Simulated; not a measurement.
# Transmission past a defect: SiC wire along [110], 4 atoms a period, H-terminated, Co placed on top of one Si, part 2 of 3

Wanted: the relaxed defect and the transmission past it, beside the channels of the perfect wire.

DFT PBE, plane waves, PAW; relaxation of a wire's period (the session's first sound run).

So far. Step 2 (Relaxation of atoms and period): The cell's length comes to 3.138 Å with spin left out.

## (3) Bands of the perfect wire

This step: DFT PBE, plane waves, PAW; channels and complex bands of a perfect wire.

At the relaxed period the Bloch states of the perfect wire are found at each energy: those that move forward count the open channels, and those that decay describe how a disturbance dies away inside the wire itself. An energy step of 0.035 eV is under the 0.039 eV that the program asks for its thermal average at 300 K.

input.yaml reads:

```yaml
crystal:
  lattice:
    - [11.58, 0.0, 0.0]
    - [0.0, 10.749, 0.0]
    - [0.0, 0.0, 3.1384471243]
  atoms:
    - { symbol: H, position: [0.287120269, 0.537065396, 0.0] }
    - { symbol: Si, position: [0.367589608, 0.428076031, 0.0] }
    - { symbol: C, position: [0.650618179, 0.570227094, 0.0] }
    - { symbol: H, position: [0.707816386, 0.652152837, 0.0] }
    - { symbol: H, position: [0.706842544, 0.487419448, 0.0] }
    - { symbol: C, position: [0.458408226, 0.433441878, 0.5] }
    - { symbol: H, position: [0.488619003, 0.687049086, 0.5] }
    - { symbol: H, position: [0.511971598, 0.348164281, 0.5] }
    - { symbol: Si, position: [0.560481315, 0.570918, 0.5] }
    - { symbol: H, position: [0.295578743, 0.312101708, 0.0] }
kpoints:
  mp_grid: { grid: [1, 1, 26] }
scf:
  occupations: { method: fermi_dirac, width: 0.05 }
hamiltonian:
  xc: pbe
output:
  transmission:
    e_range: [-1.26, 1.26]
    de: 0.035
    kmesh: [1, 1]
    reduced_basis: true
    leads: [[0, 0]]
basis:
  ecutwfc: "350 eV"
```

Run with:

```sh
> dft run input.yaml --threads 4 --pin off --max-ram 16384MiB --backend cpu --events-out ev --progress --plain --runs-dir out
```

Numbers of over 12 decimals in the logs are rounded to 6 here.

Output:

```text
Warning: basis.ecutwfc = 350 eV is below the records' recommended 420 eV, and the density's cutoff is lower with it unless basis.ecutrho_ratio is high enough to keep the records' density cutoff: compare with a run at a higher cutoff
[...]
Crystal: 10 atoms, lattice volume = 390.653 Å³
Basis set: ecut = 350 eV, 5807 PW (Γ)
Bands: 21, of which v1, the nominal top of the filled ones, is band 11 counted from 1 (10 counted from 0)
Symmetry: 2 space group operations
[...]
k-points: 14 of 26
[...]
SCF iter   1: F=—  HF=-1869.822643 eV  |F-HF|=—  |Δ(HF+E_count)|=         —  Δρ=2.05e-3  dr2=2.11e-2  ethr=1.77e-3  ⟨swp⟩=8.3  Hψ=2177  notcnv=0  defer=5
[...]
SCF iter   7: F=-1869.833926 eV  HF=-1869.833926 eV  |F-HF|=2.04e-9  |Δ(HF+E_count)|=   2.77e-7  Δρ=2.06e-6  dr2=2.08e-8  ethr=4.55e-10  ⟨swp⟩=11.2  Hψ=1665  notcnv=0
SCF 1 converged in 7 iterations: F = -1869.833926 eV  dr2 = 2.08e-8
[...]
transmission: 4 of 24 steps passed
transmission: 8 of 24 steps passed
[...]
transmission: 24 of 24 steps passed
Second SCF, for the conductance: iteration 1, dr2 4.963e-8 eV
Second SCF, for the conductance: iteration 2, dr2 9.913e-9 eV
Second SCF, for the conductance: iteration 3, dr2 1.443e-9 eV
transmission: 4 of 24 steps passed
transmission: 8 of 24 steps passed
[...]
transmission: 24 of 24 steps passed
SCF converged after 7 iterations
Free energy (F): -1869.833926 eV
[...]
Internal energy: -1869.833926 eV  (E = F + TS)
E sigma→0 (E₀):  -1869.833926 eV
Fermi energy:    -1.755604 eV
[...]
--- Band table (eV; the first three rows and the last of 14) ---
  k-point 0: bands = [... 7 lower, -5.8229, -4.9581, -4.8722, -4.0606, 0.5556, 0.8145, 1.4274, 1.5343, ... 6 higher]
  k-point 1: bands = [... 7 lower, -5.8264, -5.0651, -4.8642, -4.1422, 0.6208, 0.8358, 1.4554, 1.5648, ... 6 higher]
  k-point 2: bands = [... 7 lower, -5.8472, -5.3058, -4.8938, -4.3601, 0.7806, 0.9005, 1.5284, 1.6495, ... 6 higher]
  k-point 13: bands = [... 7 lower, -6.2245, -6.1966, -5.8876, -5.7795, 1.2356, 1.2996, 2.8804, 2.8970, ... 6 higher]
--- Transmission ---
  basis      : 911 plane waves across, 4 finite elements along
  points     : 1, standing for a mesh of 1 x 1
  filling    : by a second SCF (3 iterations) under fermi_dirac of width 0.025852 eV on a mesh of 1 x 1 x 41, whose Fermi level is -1.753992 eV
  energies   : 73 from -1.260000 to 1.260000 eV about the Fermi level, 0.035000 eV apart; the leads are filled to 0.000000 eV, and channels, transmission and decay are at 0.000000 eV
  crystal 0  : H6Si2C2, at the sites [0, 0], period 3.1384 Å: whole cells are its period
    offset         : up to 0.0000 Å between an atom of the period and one for which it stands
    channels       : 0.000000e0 a spin
    conductance    : none, crystal 0 has no channel at the energies, or these end too early or step too widely for 300 K: set another output.transmission.e_range or a lower de, or, where they end at an eighth of basis.ecutwfc, a higher one
    slowest decay  : 0.2779 /Å at (0.0000, 0.0000)
```

Wall time 2.8 min (4 threads of Intel Xeon Platinum 8488C (Sapphire Rapids), shared host); peak memory 1.2 GiB.

In the SCF lines HF is the Harris–Foulkes energy and dr2 the Hartree energy of the density residual, in eV; the loop may stop once dr2 is under the threshold and the program's other checks hold. Hψ counts applications of the Hamiltonian.

This step gave:

```yaml
channels_at_the_energy_nearest_the_fermi_level_one_spin: 0
slowest_decay_in_the_lead_at_the_energy_nearest_the_fermi_level: 0.2779 Å⁻¹
band_gap: 4.616 eV
```

The open channels of the lead, one spin stays at 0 for energy from -1.26 to 1.26 eV.

The slowest values at each energy, most degenerate partners merged, listed up to 1.5 1/Å. Im kz of the slowest decaying states against energy, zero at the Fermi level:

| energy (eV) | decay 1 (Å⁻¹) | decay 2 (Å⁻¹) | decay 3 (Å⁻¹) | decay 4 (Å⁻¹) |
| --- | --- | --- | --- | --- |
| -1.190 | 0.239 | 0.272 | 0.629 | 0.656 |
| -1.085 | 0.246 | 0.274 | 0.629 | 0.655 |
| -1.015 | 0.251 | 0.275 | 0.629 | 0.653 |
| -0.910 | 0.257 | 0.277 | 0.629 | 0.651 |
| -0.805 | 0.263 | 0.279 | 0.628 | 0.649 |
| -0.700 | 0.268 | 0.280 | 0.627 | 0.646 |
| -0.595 | 0.272 | 0.280 | 0.625 | 0.643 |
| -0.490 | 0.276 | 0.281 | 0.623 | 0.640 |
| -0.385 | 0.279 | 0.282 | 0.621 | 0.636 |
| -0.315 | 0.280 | 0.283 | 0.620 | 0.633 |
| -0.210 | 0.280 | 0.285 | 0.617 | 0.629 |
| -0.105 | 0.279 | 0.288 | 0.614 | 0.625 |
| 0.000 | 0.278 | 0.290 | 0.610 | 0.621 |
| 0.105 | 0.276 | 0.292 | 0.606 | 0.616 |
| 0.210 | 0.275 | 0.293 | 0.602 | 0.611 |
| 0.315 | 0.272 | 0.294 | 0.598 | 0.605 |
| 0.385 | 0.271 | 0.294 | 0.594 | 0.602 |
| 0.490 | 0.268 | 0.295 | 0.589 | 0.596 |
| 0.595 | 0.265 | 0.295 | 0.584 | 0.590 |
| 0.700 | 0.261 | 0.295 | 0.578 | 0.583 |
| 0.805 | 0.257 | 0.294 | 0.572 | 0.576 |
| 0.910 | 0.252 | 0.293 | 0.566 | 0.569 |
| 1.015 | 0.247 | 0.292 | 0.559 | 0.561 |
| 1.085 | 0.243 | 0.291 | 0.554 | 0.556 |
| 1.190 | 0.237 | 0.289 | 0.547 | 0.548 |

By hand: a barrier of this wire, of length L, would pass T ∝ exp(−2κL) at this energy; with κ = 0.278 Å⁻¹ one decade takes ln 10 / (2κ) = 4.14 Å.

At the computed energy nearest the Fermi level there are 0 channels a spin; the gap is 4.62 eV.

## (4) Relaxing the junction

This step: DFT PBE, plane waves, PAW; relaxation of a junction in a wire, ends held.

System of this step: SiC wire along [110], 4 atoms a period, H-terminated, Co placed on top of one Si. The cell holds 91 atoms: 54 H, 18 Si, 18 C and 1 Co. Its edges and angles: a = 11.580 Å, b = 10.749 Å, c = 28.246 Å, α = 90.0°, β = 90.0°, γ = 90.0°. Regions: held atoms, 60 atoms (36 H, 12 Si and 12 C); free atoms, 31 atoms (18 H, 6 Si, 6 C and 1 Co). Vacuum lies along a and b. The structure's axis is c.

31 atoms at the defect are free to relax, while 60 stay where the perfect wire has them, so that the ends still repeat as a lead. The cutoff is set under the files' recommended one to save time.

input.yaml reads:

```yaml
crystal:
  lattice:
    - [11.58, 0.0, 0.0]
    - [0.0, 10.749, 0.0]
    - [0.0, 0.0, 28.2460241183]
  atoms:
    - { symbol: H, position: [0.287120269, 0.537065396, 0.0] }
    - { symbol: Si, position: [0.367589608, 0.428076031, 0.0] }
    - { symbol: C, position: [0.650618179, 0.570227094, 0.0] }
    - { symbol: H, position: [0.707816386, 0.652152837, 0.0] }
    - { symbol: H, position: [0.706842544, 0.487419448, 0.0] }
    - { symbol: C, position: [0.458408226, 0.433441878, 0.055555556] }
    - { symbol: H, position: [0.488619003, 0.687049086, 0.055555556] }
    - { symbol: H, position: [0.511971598, 0.348164281, 0.055555556] }
    - { symbol: Si, position: [0.560481315, 0.570918, 0.055555556] }
    - { symbol: H, position: [0.295578743, 0.312101708, 0.0] }
    - { symbol: H, position: [0.287120269, 0.537065396, 0.111111111] }
    - { symbol: Si, position: [0.367589608, 0.428076031, 0.111111111] }
    - { symbol: C, position: [0.650618179, 0.570227094, 0.111111111] }
    - { symbol: H, position: [0.707816386, 0.652152837, 0.111111111] }
    - { symbol: H, position: [0.706842544, 0.487419448, 0.111111111] }
    - { symbol: C, position: [0.458408226, 0.433441878, 0.166666667] }
    - { symbol: H, position: [0.488619003, 0.687049086, 0.166666667] }
    - { symbol: H, position: [0.511971598, 0.348164281, 0.166666667] }
    - { symbol: Si, position: [0.560481315, 0.570918, 0.166666667] }
    - { symbol: H, position: [0.295578743, 0.312101708, 0.111111111] }
    - { symbol: H, position: [0.287120269, 0.537065396, 0.222222222] }
    - { symbol: Si, position: [0.367589608, 0.428076031, 0.222222222] }
    - { symbol: C, position: [0.650618179, 0.570227094, 0.222222222] }
    - { symbol: H, position: [0.707816386, 0.652152837, 0.222222222] }
    - { symbol: H, position: [0.706842544, 0.487419448, 0.222222222] }
    - { symbol: C, position: [0.458408226, 0.433441878, 0.277777778] }
    - { symbol: H, position: [0.488619003, 0.687049086, 0.277777778] }
    - { symbol: H, position: [0.511971598, 0.348164281, 0.277777778] }
    - { symbol: Si, position: [0.560481315, 0.570918, 0.277777778] }
    - { symbol: H, position: [0.295578743, 0.312101708, 0.222222222] }
[... 55 atom lines left out ...]
    - { symbol: C, position: [0.458408226, 0.433441878, 0.944444444] }
    - { symbol: H, position: [0.488619003, 0.687049086, 0.944444444] }
    - { symbol: H, position: [0.511971598, 0.348164281, 0.944444444] }
    - { symbol: Si, position: [0.560481315, 0.570918, 0.944444444] }
    - { symbol: H, position: [0.295578743, 0.312101708, 0.888888889] }
    - { symbol: Co, position: [0.691914795, 0.739929533, 0.5], spin: 2.0 }
magnetization:
  spin_polarized: true
kpoints:
  mp_grid: { grid: [1, 1, 1] }
scf:
  occupations: { method: fermi_dirac, width: 0.1 }
hamiltonian:
  xc: pbe
relax:
  constraints:
    - { sites: [0, 1, 2, 3, 4, 5, 6, 7, 8, 9, 10, 11, 12, 13, 14, 15, 16, 17, 18, 19, 20, 21, 22, 23, 24, 25, 26, 27, 28, 29, 60, 61, 62, 63, 64, 65, 66, 67, 68, 69, 70, 71, 72, 73, 74, 75, 76, 77, 78, 79, 80, 81, 82, 83, 84, 85, 86, 87, 88, 89] }
  f_tol: 0.06
  max_steps: 35
basis:
  ecutwfc: "350 eV"
```

Output:

```text
Warning: basis.ecutwfc = 350 eV is below the records' recommended 420 eV, and the density's cutoff is lower with it unless basis.ecutrho_ratio is high enough to keep the records' density cutoff: compare with a run at a higher cutoff
Warning: crystal.symmetry: narrowed to the stabiliser of the relax constraints — unitary ops 2 → 1; lowered at sites 30, 31, 32, 33, 34, 39, 60, 61, 62, 63, 64, 69 (the operations that carried what is held of a site onto what its image site leaves free; the constrained walk keeps no symmetry that its constraints do not admit)
Engine: dft, x86_64-unknown-linux-gnu
Pseudopotentials: kind: paw
Pseudopotential: H, paw, valence charge 1, recommended cutoff 420 eV (normal), H.paw
Pseudopotential: Si, paw, valence charge 4, recommended cutoff 420 eV (normal), Si.paw
Pseudopotential: C, paw, valence charge 4, recommended cutoff 420 eV (normal), C.paw
Pseudopotential: Co, paw, valence charge 17, recommended cutoff 420 eV (normal), Co.paw
Functional definition: PBE
  parameter kappa = 0.804
  parameter beta = 0.066725
  exchange = pbe_x(kappa = kappa, mu = beta*pi^2/3)
  correlation = pbe_c(beta = beta)
Crystal: 91 atoms, lattice volume = 3515.879 Å³
Basis set: ecut = 350 eV, 52301 PW (Γ), exchange–correlation on 144×144×360 points (8 copies of the dense FFT grid, shifted against one another)
Bands: 200, of which v1, the nominal top of the filled ones, is band 108 counted from 1 (107 counted from 0)
Symmetry: 1 space group operations
k-points: 1
Non-local potential: H, projectors of the file, l = 0: 2, l = 1: 1
Non-local potential: Si, projectors of the file, l = 0: 2, l = 1: 2, l = 2: 2
Non-local potential: C, projectors of the file, l = 0: 2, l = 1: 2, l = 2: 1
Non-local potential: Co, projectors of the file, l = 0: 3, l = 1: 2, l = 2: 3, l = 3: 1
PAW form: soft (Blöchl's): semilocal exchange-correlation on the pseudo side does not see the compensation charge
PAW one-centre angular grid: H, 110 points (default); XC on 64 Gauss nodes
PAW one-centre angular grid: Si, 110 points (default); XC on 64 Gauss nodes
PAW one-centre angular grid: C, 110 points (default); XC on 64 Gauss nodes
PAW one-centre angular grid: Co, 590 points (default); XC on 64 Gauss nodes
Initial density: superposition of atomic densities (neutral atoms: chi_scale 0, normalization atom)
Starting moments: Σ|m| = 2 μB on 1 of 91 sites
Initial wavefunctions: pseudopotential atomic-orbital guess
Functional: x = pbe(κ = 0.804, μ = 0.219515), c = pbe(β = 0.066725)
SCF iter   1: F=—  HF=-22004.714423 eV  |F-HF|=—  |Δ(HF+E_count)|=         —  Δρ=3.53e-2 (↑3.11e-2 ↓3.53e-2)  dr2=1.80e2  dr2_m=1.21e0  M=1.000 μB ∫|m|=1.158 μB  β_m=0.30  ethr=3.10e-3  ⟨swp⟩=9.0  Hψ=2484  notcnv=0  defer=41
[...]
relax step  35: F+E_penalty+E_count = -21951.94320253 eV  Δ(F+E_penalty+E_count) = -1.050e-2 eV  max|allowed force component| = 1.093e-1 eV/Å  Δτ_max = 0.1263 Å  (10 SCF iters, accepted)
Step failed. What follows is not a result of the run: it is the report of the last solve that finished, which converged after 10 SCF iterations.
Magnetization: 0.9997 μB (107.9999 up, 107.0001 down)
Absolute magnetization: 1.3592 μB (∫|ρ↑−ρ↓|, with the PAW one-centre terms)
Spin contamination: 0.0165 ħ² per cell (⟨S²⟩ above its minimum at these occupations)
Per-site moments (μB) at R_I (Å): [(-1.3076737346567208e-7, 0.617482), (-6.139354431116329e-7, 0.617482), (2.951924204598163e-7, 0.454538), (-2.2991527820809356e-9, 0.454538), (-1.8353165506203643e-7, 0.454907), (-6.432862724572235e-7, 0.456549), (-5.254452058698037e-7, 0.618851), (-7.266134622739817e-8, 0.456549), (1.068298018293803e-6, 0.618851), (-3.1593391853855146e-7, 0.618667), (-7.555234473195086e-9, 0.617482) [...]
Free energy (F): -21951.943203 eV
Harris-Foulkes:  -21951.943203 eV  (|F-HF|=2.63e-8)
Internal energy: -21951.940863 eV  (E = F + TS)
E sigma→0 (E₀):  -21951.942033 eV
Entropy (-TS):   -0.002339 eV (-0.026 meV/atom)
Fermi energy:    -1.922974 eV
--- Per-component energies (eV) ---
  E_band       = -2311.211762
  E_kinetic    = 3587.457729
  E_local      = -33505.000870  (includes V_loc(G=0)·N_el)
  E_nonlocal   = 1487.733083
  E_hartree    = 14792.480697
  E_xc         = -2514.111500
  E_vxc        = -2757.387806  (∫ρ·V_xc dr)
  E_paw        = -12571.764538  (= ΣΔE_a)
  E_vpaw       = -708.858384  (= ΣTr[D̂ρ^β])
  E_aug_tail   = -0.105372  (compensation charges beyond the density's cutoff)
  E_ewald      = 6771.369908
  E_smearing   = -0.002339  (= −TS)
  E_closure    = 0.000000  (closes the sum)
  Σ components = -21951.943203   (vs F -21951.943203, Δ=0.00e0)
--- Forces (eV/Å), atoms counted from 1 ---
  atom   1  H     -0.00916920     0.00709553     0.00040617
  atom   2  Si     0.01536325    -0.00185656    -0.00261006
  atom   3  C     -0.04613620    -0.01091776     0.00395859
  atom   4  H      0.02129043     0.03093480    -0.00030698
  atom   5  H      0.02134973    -0.02803030    -0.00021360
  atom   6  C     -0.01474262     0.03683478     0.00089786
  atom   7  H     -0.00334753     0.00818360     0.00083236
  atom   8  H      0.01971649    -0.02766536    -0.00011264
[...]
atom  88  H      0.01971514    -0.02764077    -0.00010199
  atom  89  Si     0.00426289    -0.00677638    -0.00295261
  atom  90  H     -0.00692524    -0.00706247     0.00067108
  atom  91  Co     0.03435179    -0.05237267     0.00108249
  max |Σ_I F_I| component: 1.40e-4 eV/Å
--- Band table (eV) ---
  k-point 0 ↑: bands = [... 104 lower, -3.3665, -3.2427, -3.0305, -2.8278, -0.3708, 0.6272, 0.8166, 0.9311, ... 88 higher]
  k-point 0 ↓: bands = [... 104 lower, -2.9183, -2.7142, -2.6300, -1.2689, -0.2330, 0.6622, 0.8826, 0.9955, ... 88 higher]
End of that report.
Error: geometry relaxation did not converge after 35 steps: max|allowed force component| = 1.09e-1 eV/Å (threshold 6.0e-2). Raise `relax.max_steps` over both its present limit and 35, loosen `relax.f_tol`, or start from a geometry closer to equilibrium. Where this run's directory can be resumed (`checkpoint.write`), a resume goes on for up to `relax.max_steps` more
[key lines of the parts left out:]
The SCF converged. Along the directions that its mixing steps explored, a Ritz value of the dielectric operator 1 − χ₀K read negative at each of the l
```

Run time: 16 min. Hardware: 4 threads; peak memory 3.8 GiB.

The run stopped without converging, so none of its numbers is a property of the system.

The program's message: “Error: geometry relaxation did not converge after 35 steps: max|allowed force component| = 1.09e-1 eV/Å (threshold 6.0e-2). Raise `relax.max_steps` over both its present limit and 35, loosen `relax.f_ …”

(Continued in part 3 of 3.)

[Logs are printed without paths, hosts, clocks, repeated set-up lines and the standing remarks that a program may print on its own settings, such as how far it seeks lower states.]

[Hosts, paths, dates, database ids (printed as entryN), source tags and the programs' standing remarks are cut or masked in the printed files.]
